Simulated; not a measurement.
# CoSi (P2_13): zone-centre modes under pressure

Aim: how do the optical modes of CoSi (P2_13) move with volume?

Program: an electronic-structure code. Level of theory: DFT LDA, scalar-relativistic, plane waves, PAW; PAW set soft_1. Results are calculated unless marked as measured.

The database entry behind the starting cell differs from later determinations by our own check (0.1 to 0.3 % short, probably kX units), so it need not match the best structure at ambient conditions.

## Step 1: Starting point

Symmetry: P2_13, No. 198, cubic system. The conventional cell has a = 4.438 Å, b = 4.438 Å, c = 4.438 Å, α = 90.00°, β = 90.00°, γ = 90.00°. Nearest to Si lie 7 Co at 2.28 to 2.47 Å. Nearest to Co lie 7 Si at 2.28 to 2.47 Å. Farther neighbours are not listed.

## Step 2: A rough relaxation first

The start is far from rest, so a relaxation with loose tolerances brings it close first.

Contents of input.yaml:

```yaml
crystal:
  lattice:
    - [4.438, 0.0, 0.0]
    - [0.0, 4.438, 0.0]
    - [0.0, 0.0, 4.438]
  atoms:
    - { symbol: Si, position: [0.843, 0.843, 0.843] }
    - { symbol: Si, position: [0.657, 0.157, 0.343] }
    - { symbol: Si, position: [0.343, 0.657, 0.157] }
    - { symbol: Si, position: [0.157, 0.343, 0.657] }
    - { symbol: Co, position: [0.14, 0.14, 0.14] }
    - { symbol: Co, position: [0.36, 0.86, 0.64] }
    - { symbol: Co, position: [0.64, 0.36, 0.86] }
    - { symbol: Co, position: [0.86, 0.64, 0.36] }
kpoints:
  mp_grid: { grid: [4, 4, 4] }
hamiltonian:
  xc: lda
  pseudopotentials: { kind: paw, paw: { folder: soft_1 }, xc_functional: pbe }
scf:
  occupations: { method: gaussian, width: 0.1 }
output:
  forces: true
  stress: true
  eigenvalues: true
relax:
  adjacent_minimum: "off"
  f_tol: 0.05
  max_steps: 80
  cell: { stress_tol: 0.5 }
```

Launch:

```console
dft run input.yaml --threads 4 --pin off --max-ram 16384MiB --backend cpu --events-out ev --progress --plain --runs-dir out
```

Numbers of over 12 decimals in the logs are rounded to 6 here.

The log of the run:

```text
The last accepted step is kept in <dir> (removed where the run ends without a failure and the disk answers)
Engine: dft, aarch64-unknown-linux-gnu
Pseudopotentials: kind: paw
Pseudopotential: Si, paw, valence charge 4, recommended cutoff 420 eV (normal), soft_1/Si.paw
Pseudopotential: Co, paw, valence charge 17, recommended cutoff 420 eV (normal), soft_1/Co.paw
Functional definition: SPW92
[...]
atoms:
    - { symbol: Si, position: [0.842906, 0.842906, 0.842906] }
    - { symbol: Si, position: [0.657094, 0.157094, 0.342906] }
    - { symbol: Si, position: [0.342906, 0.657094, 0.157094] }
    - { symbol: Si, position: [0.157094, 0.342906, 0.657094] }
    - { symbol: Co, position: [0.144923, 0.144923, 0.144923] }
    - { symbol: Co, position: [0.355077, 0.855077, 0.644923] }
    - { symbol: Co, position: [0.644923, 0.355077, 0.855077] }
    - { symbol: Co, position: [0.855077, 0.644923, 0.355077] }
[key lines of the parts left out:]
SCF converged after 6 iterations
Free energy (F): -22691.850932 eV
Fermi energy:    17.480762 eV
P = ⅓ Tr σ = 0.2807 GPa (2.807 kbar)
```

Elapsed: 6.7 s, on 4 threads of Arm Neoverse V1, shared host; peak memory 0.39 GiB.

This run has no spin polarisation, although Co can carry a moment.

The steps of the relaxation:

| step | energy less that of the first step (eV) | largest force component (eV/Å) | pressure (GPa) | volume (Å³) |
| --- | --- | --- | --- | --- |
| 1 | 0.0000 | 0.0841 | -12.70 | 87.41 |
| 2 | -0.1750 | 0.1111 | -5.80 | 84.56 |
| 3 | -0.2276 | 0.0602 | 1.20 | 82.05 |
| 4 | -0.2302 | 0.0303 | 0.29 | 82.30 |
| 5* | -0.2281 | 0.0303 | 0.28 | 82.30 |

Relaxation steps marked * repeat the geometry before them on a plane-wave basis chosen anew for their cell, so energy and pressure can jump there.

The run keeps the 12 symmetry operations that it works with, so distortions that break them were not tested.

| conventional cell, symmetrised | before | after | change |
| --- | --- | --- | --- |
| a (Å) | 4.438 | 4.350 | -2.0 % |
| b (Å) | 4.438 | 4.350 | -2.0 % |
| c (Å) | 4.438 | 4.350 | -2.0 % |
| volume (Å³/atom) | 10.93 | 10.29 | -5.9 % |

The atoms that moved most (Å, as changes of fractional coordinates times the final cell):

| atom | dx | dy | dz | length |
| --- | --- | --- | --- | --- |
| Co5 | 0.021 | 0.021 | 0.021 | 0.037 |
| Co6 | -0.021 | -0.021 | 0.021 | 0.037 |
| Co7 | 0.021 | -0.021 | -0.021 | 0.037 |
| Co8 | -0.021 | 0.021 | -0.021 | 0.037 |

This step gave:

```
pressure          : 0.2807 GPa
volume per atom   : 10.29 Å³
gap on the k-mesh : 0 eV
```

In this step the volume went from 10.93 to 10.29 Å³/atom.

## Step 3: Relaxation

The cell and atoms are relaxed, since residual forces and stress would shift the frequencies.

Contents of input.yaml:

```yaml
crystal:
  lattice:
    - [4.3497113933, 0.0, 0.0]
    - [0.0, 4.3497113933, 0.0]
    - [0.0, 0.0, 4.3497113933]
  atoms:
    - { symbol: Si, position: [0.8429061792, 0.8429061792, 0.8429061792] }
    - { symbol: Si, position: [0.6570938208, 0.1570938208, 0.3429061792] }
    - { symbol: Si, position: [0.3429061792, 0.6570938208, 0.1570938208] }
    - { symbol: Si, position: [0.1570938208, 0.3429061792, 0.6570938208] }
    - { symbol: Co, position: [0.1449234946, 0.1449234946, 0.1449234946] }
    - { symbol: Co, position: [0.3550765054, 0.8550765054, 0.6449234946] }
    - { symbol: Co, position: [0.6449234946, 0.3550765054, 0.8550765054] }
    - { symbol: Co, position: [0.8550765054, 0.6449234946, 0.3550765054] }
kpoints:
  mp_grid: { grid: [8, 8, 8] }
hamiltonian:
  xc: lda
  pseudopotentials: { kind: paw, paw: { folder: soft_1 }, xc_functional: pbe }
scf:
  occupations: { method: gaussian, width: 0.1 }
output:
  forces: true
  stress: true
  eigenvalues: true
  write_density: true
  write_potential: true
  elf: true
  volumetric_format: npy
relax:
  adjacent_minimum: "off"
  f_tol: 0.005
  max_steps: 80
  cell: { stress_tol: 0.05 }
```

The log of the run:

```text
[...]
Crystal: 8 atoms, lattice volume = 82.296 Å³
Basis set: ecut = 420 eV, 1575 PW (Γ)
Bands: 51, of which v1, the nominal top of the filled ones, is band 42 counted from 1 (41 counted from 0)
Symmetry: 12 space group operations
[...]
k-points: 45 of 512 (time reversal used)
[...]
SCF iter   1: F=—  HF=-22693.250644 eV  |F-HF|=—  |Δ(HF+E_count)|=         —  Δρ=9.78e-2  dr2=8.53e0  ethr=3.10e-3  ⟨swp⟩=6.8  Hψ=8964  notcnv=0  defer=6
[...]
SCF iter   9: F=-22691.841557 eV  HF=-22691.841557 eV  |F-HF|=1.34e-9  |Δ(HF+E_count)|=   1.65e-8  Δρ=1.68e-6  dr2=2.27e-9  ethr=4.86e-11  ⟨swp⟩=6.5  Hψ=14675  notcnv=0
SCF 1 converged in 9 iterations: F = -22691.841557 eV  dr2 = 2.27e-9
[...]
relax step   1: F+E_penalty+E_count = -22691.84155740 eV  Δ(F+E_penalty+E_count) = +0.000e0 eV  max|allowed force component| = 2.950e-2 eV/Å  Δτ_max = 0.0000 Å  P = +0.272 GPa  Ω = 82.296 Å³  (9 SCF iters, dr2 threshold 1.00e-7 eV, accepted)
Crystal: 8 atoms, lattice volume = 82.335 Å³
[...]
SCF iter   6: F=-22691.841811 eV  HF=-22691.841811 eV  |F-HF|=1.46e-11  |Δ(HF+E_count)|=  1.13e-10  Δρ=2.84e-7  dr2=4.05e-11  ethr=1.00e-12  ⟨swp⟩=5.3  Hψ=12691  notcnv=0
SCF 2 converged in 6 iterations: F = -22691.841811 eV  dr2 = 4.05e-11
[...]
relax step   2: F+E_penalty+E_count = -22691.84181086 eV  Δ(F+E_penalty+E_count) = -2.535e-4 eV  max|allowed force component| = 2.296e-2 eV/Å  Δτ_max = 0.0012 Å  P = +0.126 GPa  Ω = 82.335 Å³  energy of the carried Pulay correction = -1.908e-5 eV  (6 SCF iters, dr2 threshold 1.85e-7 eV, accepted)
Crystal: 8 atoms, lattice volume = 82.342 Å³
[...]
SCF iter   6: F=-22691.842196 eV  HF=-22691.842196 eV  |F-HF|=1.22e-9  |Δ(HF+E_count)|=   1.25e-8  Δρ=1.34e-6  dr2=1.64e-9  ethr=3.24e-11  ⟨swp⟩=6.0  Hψ=14770  notcnv=0
SCF 3 converged in 6 iterations: F = -22691.842196 eV  dr2 = 1.64e-9
relax step   3: F+E_penalty+E_count = -22691.84219571 eV  Δ(F+E_penalty+E_count) = -3.849e-4 eV  max|allowed force component| = 1.499e-3 eV/Å  Δτ_max = 0.0046 Å  P = +0.009 GPa  Ω = 82.342 Å³  energy of the carried Pulay correction = -2.289e-5 eV  (6 SCF iters, dr2 threshold 3.94e-8 eV, accepted)
[...]
SCF iter   8: F=-22691.842207 eV  HF=-22691.842207 eV  |F-HF|=7.28e-12  |Δ(HF+E_count)|=  7.28e-12  Δρ=8.69e-9  dr2=3.86e-14  ethr=1.00e-12  ⟨swp⟩=2.9  Hψ=7288  notcnv=0
SCF 4 converged in 8 iterations: F = -22691.842207 eV  dr2 = 3.86e-14
[...]
relax step   4: F+E_penalty+E_count = -22691.84220676 eV  Δ(F+E_penalty+E_count) = -1.105e-5 eV  max|allowed force component| = 1.495e-3 eV/Å  Δτ_max = 0.0000 Å  P = +0.009 GPa  Ω = 82.342 Å³  stress off target by 9.19e-3 GPa  SCF on the basis re-selected at this cell (its energy is not comparable with the rows above)  (8 SCF iters)
basis re-selected at this cell: Δ(F+E_penalty+E_count) = -1.105e-5 eV, ΔP = +0.000 GPa vs the last step (what re-selecting the basis moved, of the pressure what is left beyond the Pulay correction that the steps carried, after the strain that the cell walked since its last selection, with what the two solves' SCF thresholds leave and, on support functions, any second-order correction that the steps lacked; it is no m [...]
SCF converged after 8 iterations
Free energy (F): -22691.842207 eV
[...]
Internal energy: -22691.836127 eV  (E = F + TS)
E sigma→0 (E₀):  -22691.839167 eV
Entropy (-TS):   -0.006080 eV (-0.760 meV/atom)
Fermi energy:    17.466497 eV
[...]
--- Forces (eV/Å), atoms counted from 1 ---
  atom   1  Si     0.00149474     0.00149474     0.00149474
  atom   2  Si    -0.00149474    -0.00149474     0.00149474
  atom   3  Si     0.00149474    -0.00149474    -0.00149474
  atom   4  Si    -0.00149474     0.00149474    -0.00149474
  atom   5  Co    -0.00058143    -0.00058143    -0.00058143
  atom   6  Co     0.00058143     0.00058143    -0.00058143
  atom   7  Co    -0.00058143     0.00058143     0.00058143
  atom   8  Co     0.00058143    -0.00058143     0.00058143
  max |Σ_I F_I| component: 1.02e-16 eV/Å
--- Stress (GPa, compression-positive) ---
        0.009192      -0.000000       0.000000
       -0.000000       0.009192      -0.000000
        0.000000      -0.000000       0.009192
  P = ⅓ Tr σ = 0.0092 GPa (0.092 kbar)
--- Band table (eV; the first three rows and the last of 45) ---
  k-point 0: bands = [... 38 lower, 16.6056, 16.6056, 17.4528, 17.4528, 17.4528, 20.2088, 20.2088, 20.2088, ... 5 higher]
  k-point 1: bands = [... 38 lower, 16.6112, 16.6465, 17.2504, 17.4010, 17.7763, 19.6962, 19.8091, 20.0886, ... 5 higher]
  k-point 2: bands = [... 38 lower, 16.6331, 16.7375, 17.1180, 17.2547, 18.2493, 19.2902, 19.3352, 19.5616, ... 5 higher]
  k-point 44: bands = [... 38 lower, 16.1212, 16.1212, 17.2094, 17.2094, 17.2094, 17.2094, 23.1823, 23.1823, ... 5 higher]
--- Relaxed structure (3 steps of the walk, 3 accepted, 1 SCFs on fresh bases) ---
[...]
cell:  # Å, volume = 82.3425 Å³
    - [4.350522, 0, 0]
    - [0, 4.350522, 0]
    - [0, 0, 4.350522]
  atoms:
    - { symbol: Si, position: [0.843052, 0.843052, 0.843052] }
    - { symbol: Si, position: [0.656948, 0.156948, 0.343052] }
    - { symbol: Si, position: [0.343052, 0.656948, 0.156948] }
    - { symbol: Si, position: [0.156948, 0.343052, 0.656948] }
    - { symbol: Co, position: [0.145693, 0.145693, 0.145693] }
    - { symbol: Co, position: [0.354307, 0.854307, 0.645693] }
    - { symbol: Co, position: [0.645693, 0.354307, 0.854307] }
    - { symbol: Co, position: [0.854307, 0.645693, 0.354307] }
```

Elapsed: 26 s, on 4 threads; peak memory 0.48 GiB.

Relaxation path:

| step | energy less that of the first step (eV) | largest force component (eV/Å) | pressure (GPa) | volume (Å³) |
| --- | --- | --- | --- | --- |
| 1 | 0.0000 | 0.0295 | 0.27 | 82.30 |
| 2 | -0.0003 | 0.0230 | 0.13 | 82.33 |
| 3 | -0.0006 | 0.0015 | 0.01 | 82.34 |
| 4* | -0.0007 | 0.0015 | 0.01 | 82.34 |

Relaxation steps marked * repeat the geometry before them on a plane-wave basis chosen anew for their cell, so energy and pressure can jump there.

The run keeps the 12 symmetry operations that it works with, so distortions that break them were not tested.

| conventional cell, symmetrised | before | after | change |
| --- | --- | --- | --- |
| a (Å) | 4.350 | 4.351 | +0.0 % |
| b (Å) | 4.350 | 4.351 | +0.0 % |
| c (Å) | 4.350 | 4.351 | +0.0 % |
| volume (Å³/atom) | 10.29 | 10.29 | +0.1 % |

This step gave:

* pressure: 0.009192 GPa

Valence density in the ac plane at fractional y = 0.146, with atoms of Si and Co within 0.2 Å of it. It is the smooth field of the valence electrons, not physical close to the nuclei.

Values in e/Å³, 14 rows by 14 columns, each cell a mean:
```
 0  1  1  1  0  0  0  0  0  1  1  0  0  0
 0  0  0  0  0  0  0  0  1  1  1  0  0  0
 0  0  0  0  0  0  0  0  1  1  1  0  0  0
 0  0  0  0  0  0  0  0  0  0  0  0  0  0
 0  0  0  0  0  0  0  0  0  0  0  0  0  0
 0  0  0  0  0  0  0  0  0  0  0  0  0  0
 0  0  0  0  0  0  0  0  0  0  0  0  0  0
 0  0  0  0  0  0  0  0  0  0  0  0  0  0
 0  1  1  0  0  0  0  0  0  0  0  0  0  0
 1  2  3  2  1  0  0  0  0  0  0  0  0  0
 3 11 18  8  2  1  0  0  0  0  0  0  0  1
 5 25 41 18  3  1  0  0  0  0  0  0  0  1
 4 15 25 11  2  0  0  0  0  0  0  0  0  1
 1  4  5  3  1  0  0  0  0  0  0  0  0  0
```
Columns run along a (4.4 Å), rows up along c (4.4 Å). Atoms in or near the plane, at fractional coordinates: Si at (0.66, 0.34), Co at (0.15, 0.15).

ELF in the ac plane at fractional y = 0.146, with atoms of Si and Co within 0.2 Å of it. It is the smooth field of the valence electrons, not physical close to the nuclei.

Ten even steps from '0' (0.17) to '9' (0.74), each cell a mean:
```
10000110011343
43333210011344
66765320001345
56776421012234
45786433333322
35886445776321
36776457765422
34444576322354
21112575232475
11210486222674
24631277434762
37962157777731
25741025565520
02310012223320
```
Columns run along a (4.4 Å), rows up along c (4.4 Å). Atoms in or near the plane, at fractional coordinates: Si at (0.66, 0.34), Co at (0.15, 0.15).

Electrostatic potential energy in the ac plane at fractional y = 0.146, with atoms of Si and Co within 0.2 Å of it. With pseudopotentials it is smooth inside the atoms' cores, unlike the true potential.

Values in eV, 14 rows by 14 columns, each cell a mean:
```
 13   7   4   9  15  18  18  16  12  10  12  15  17  16
 16  15  14  15  17  18  18  14   9   5   9  14  16  17
 15  13  12  13  16  17  17  15  10   7  10  14  16  16
 13   8   6   8  13  16  17  16  15  13  14  16  16  16
 11   6   2   5  11  15  17  17  16  16  16  17  17  15
 13   9   6   8  12  15  16  15  12  11  12  15  16  16
 15  13  12  13  15  16  15   8  -2  -8  -3   8  14  16
 17  16  15  16  17  16  11  -8 -19 -16 -19  -9  10  16
 15  11   9  12  16  15   8 -16 -11   6 -10 -16   7  15
  1 -13 -18 -10   6  14   8 -15 -13   2 -12 -15   7  12
-17 -26 -27 -25 -10  11  12  -4 -16 -17 -16  -4  10   7
-24 -27 -24 -27 -18   9  15  11   2  -3   2  10  13   3
-20 -27 -27 -26 -13  12  17  16  14  13  14  16  16   7
 -6 -20 -24 -17   2  16  18  17  16  15  16  17  17  13
```
Columns run along a (4.4 Å; values clipped at the 3rd and 97th percentile), rows up along c (4.4 Å). Atoms in or near the plane, at fractional coordinates: Si at (0.66, 0.34), Co at (0.15, 0.15).

In this step the volume went from 10.29 to 10.29 Å³/atom.

## Step 4: Tight relaxation

Phonons need small forces and stress, so the relaxation is finished with tight tolerances on 8×8×8 k points.

Contents of input.yaml:

```yaml
crystal:
  lattice:
    - [4.3505215298, 0.0, 0.0]
    - [0.0, 4.3505215298, 0.0]
    - [0.0, 0.0, 4.3505215298]
  atoms:
    - { symbol: Si, position: [0.8430521802, 0.8430521802, 0.8430521802] }
    - { symbol: Si, position: [0.6569478198, 0.1569478198, 0.3430521802] }
    - { symbol: Si, position: [0.3430521802, 0.6569478198, 0.1569478198] }
    - { symbol: Si, position: [0.1569478198, 0.3430521802, 0.6569478198] }
    - { symbol: Co, position: [0.1456934648, 0.1456934648, 0.1456934648] }
    - { symbol: Co, position: [0.3543065352, 0.8543065352, 0.6456934648] }
    - { symbol: Co, position: [0.6456934648, 0.3543065352, 0.8543065352] }
    - { symbol: Co, position: [0.8543065352, 0.6456934648, 0.3543065352] }
kpoints:
  mp_grid: { grid: [8, 8, 8] }
hamiltonian:
  xc: lda
  pseudopotentials: { kind: paw, paw: { folder: soft_1 }, xc_functional: pbe }
scf:
  occupations: { method: methfessel_paxton, width: 0.2 }
output:
  forces: true
  stress: true
  eigenvalues: true
relax:
  adjacent_minimum: "off"
  f_tol: 0.001
  max_steps: 60
  cell: { stress_tol: 0.01 }
```

The log of the run:

```text
[...]
Crystal: 8 atoms, lattice volume = 82.342 Å³
Basis set: ecut = 420 eV, 1575 PW (Γ)
Bands: 51, of which v1, the nominal top of the filled ones, is band 42 counted from 1 (41 counted from 0)
Symmetry: 12 space group operations
[...]
k-points: 45 of 512 (time reversal used)
[...]
atoms:
    - { symbol: Si, position: [0.843059, 0.843059, 0.843059] }
    - { symbol: Si, position: [0.656941, 0.156941, 0.343059] }
    - { symbol: Si, position: [0.343059, 0.656941, 0.156941] }
    - { symbol: Si, position: [0.156941, 0.343059, 0.656941] }
    - { symbol: Co, position: [0.145706, 0.145706, 0.145706] }
    - { symbol: Co, position: [0.354294, 0.854294, 0.645706] }
    - { symbol: Co, position: [0.645706, 0.354294, 0.854294] }
    - { symbol: Co, position: [0.854294, 0.645706, 0.354294] }
[key lines of the parts left out:]
SCF converged after 5 iterations
Free energy (F): -22691.833492 eV
Fermi energy:    17.443958 eV
P = ⅓ Tr σ = 0.0019 GPa (0.019 kbar)
```

The job ended after 21 s (4 threads; peak memory 0.47 GiB; 83 s of CPU time).

Little changed from the start: no atom moved by 0.005 Å and no cell edge by 0.1 %.

Numbers from this step:

- pressure: 0.001913 GPa

The largest force component left is 0.21 meV/Å and the pressure is 0.002 GPa, within the tolerances set. The cell now holds 10.29 Å³/atom.

(Part 1 of 3 ends here.)

[Logs are printed without paths, hosts, clocks, repeated set-up lines and the standing remarks that a program may print on its own settings, such as how far it seeks lower states.]

[Hosts, paths, dates, database ids (printed as entryN), source tags and the programs' standing remarks are cut or masked in the printed files.]
